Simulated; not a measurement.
# Ba3PbO (model cell, started as antiperovskite), mode at q = (-0.5, -0.5, -0.5) of 14.1i cm⁻¹, pattern of space group no. 140: energy from the parent against largest atomic shift, fitted and tested on a withheld row

System: Ba3PbO (model cell, started as antiperovskite), mode at q = (-0.5, -0.5, -0.5) of 14.1i cm⁻¹, pattern of space group no. 140, 2 Pb, 2 O and 6 Ba in the cell. Cell as run: a = 7.656, b = 7.656, c = 7.656 Å, angles 90.0, 60.0, 60.0°, 10 atoms. From the study “What Ba3PbO (model cell, started as antiperovskite) distorts into”.

Method: DFT PBEsol, scalar-relativistic, plane waves, PAW; PAW set soft_1. Settings shared by all rows: cutoff 420 eV, 8×8×8 k-mesh, Methfessel-Paxton occupations, smearing width 0.2 eV. How so shallow a well moves with the k mesh was not tested. Each path keeps the symmetry of its pattern, so a lower phase may lie along a pattern not tried. An optical mode within 15 cm⁻¹ of zero is at the mercy of small errors in the force constants, and even its sign is uncertain. Spin-orbit coupling is left out, which can matter for the heavy elements here. The starting cell was built on a prototype and not taken from a measurement, so the phase need not exist.

Results; the value marked ? is withheld:

```csv
largest atomic shift (Å),energy from the parent (meV/atom)
0,0.000
0.04,-0.033
0.08,-0.120
0.14,-0.283
0.22,?
0.32,1.131
0.45,7.982
```

Q: Choose a law, fit it, and give the withheld energy from the parent (largest atomic shift = 0.22 Å).

**Law.** Measured from the parent, where it is zero, the energy is expanded in even powers of the amplitude, as for a mode whose two signs are alike. In symbols, E = c2 u² + c4 u⁴ + c6 u⁶, with energy from the parent in meV/atom.

**Fit.** Least squares on 5 rows gives c2 = -20.7548, c4 = 324.252 and c6 = -133.857.

```csv
largest atomic shift (Å),computed,fit,computed − fit
0.04,-0.033,-0.0324,-0.0006
0.08,-0.120,-0.1196,-0.0004
0.14,-0.283,-0.2832,0.0002
0.32,1.131,1.1310,0.0000
0.45,7.982,7.9820,0.0000
```

The quadratic term is negative, so the parent is unstable along this mode; the fit's minimum lies at u = 0.181 Å, 0.337 meV/atom down.

**Prediction.** At largest atomic shift = 0.22 Å the law predicts -0.2601 meV/atom. The computed value is -0.254 meV/atom, 0.0061 above the prediction. The row lies between fitted rows, so this is an interpolation. The miss is 17 times the rms residual of the fit, 0.0004.

Wall times in the study that this comes from, which may hold more runs than are used here (PBEsol, Ba3PbO, cutoff 420 eV), all on 8 threads of Arm Neoverse V1, shared host:

| run | atoms | k-mesh | q-mesh | runs | wall time |
| --- | --- | --- | --- | --- | --- |
| SCF | 5 | 4×4×4 | – | 1 | 1.1 s |
| cell relaxation | 5 | 6×6×6 | – | 1 | 9 s |
| cell relaxation | 5 | 8×8×8 | – | 2 | 4.1 to 5.5 s each |
| DFPT phonons | 5 | 8×8×8 | – | 1 | 53 s |
| DFPT phonons | 5 | 8×8×8 | 2×2×2 | 1 | 4 min |
| SCF | 10 | 8×8×8 | – | 7 | 7.6 to 19 s each |

[Logs are printed without paths, hosts, clocks, repeated set-up lines and the standing remarks that a program may print on its own settings, such as how far it seeks lower states.]

[Hosts, paths, dates, database ids (printed as entryN), source tags and the programs' standing remarks are cut or masked in the printed files.]
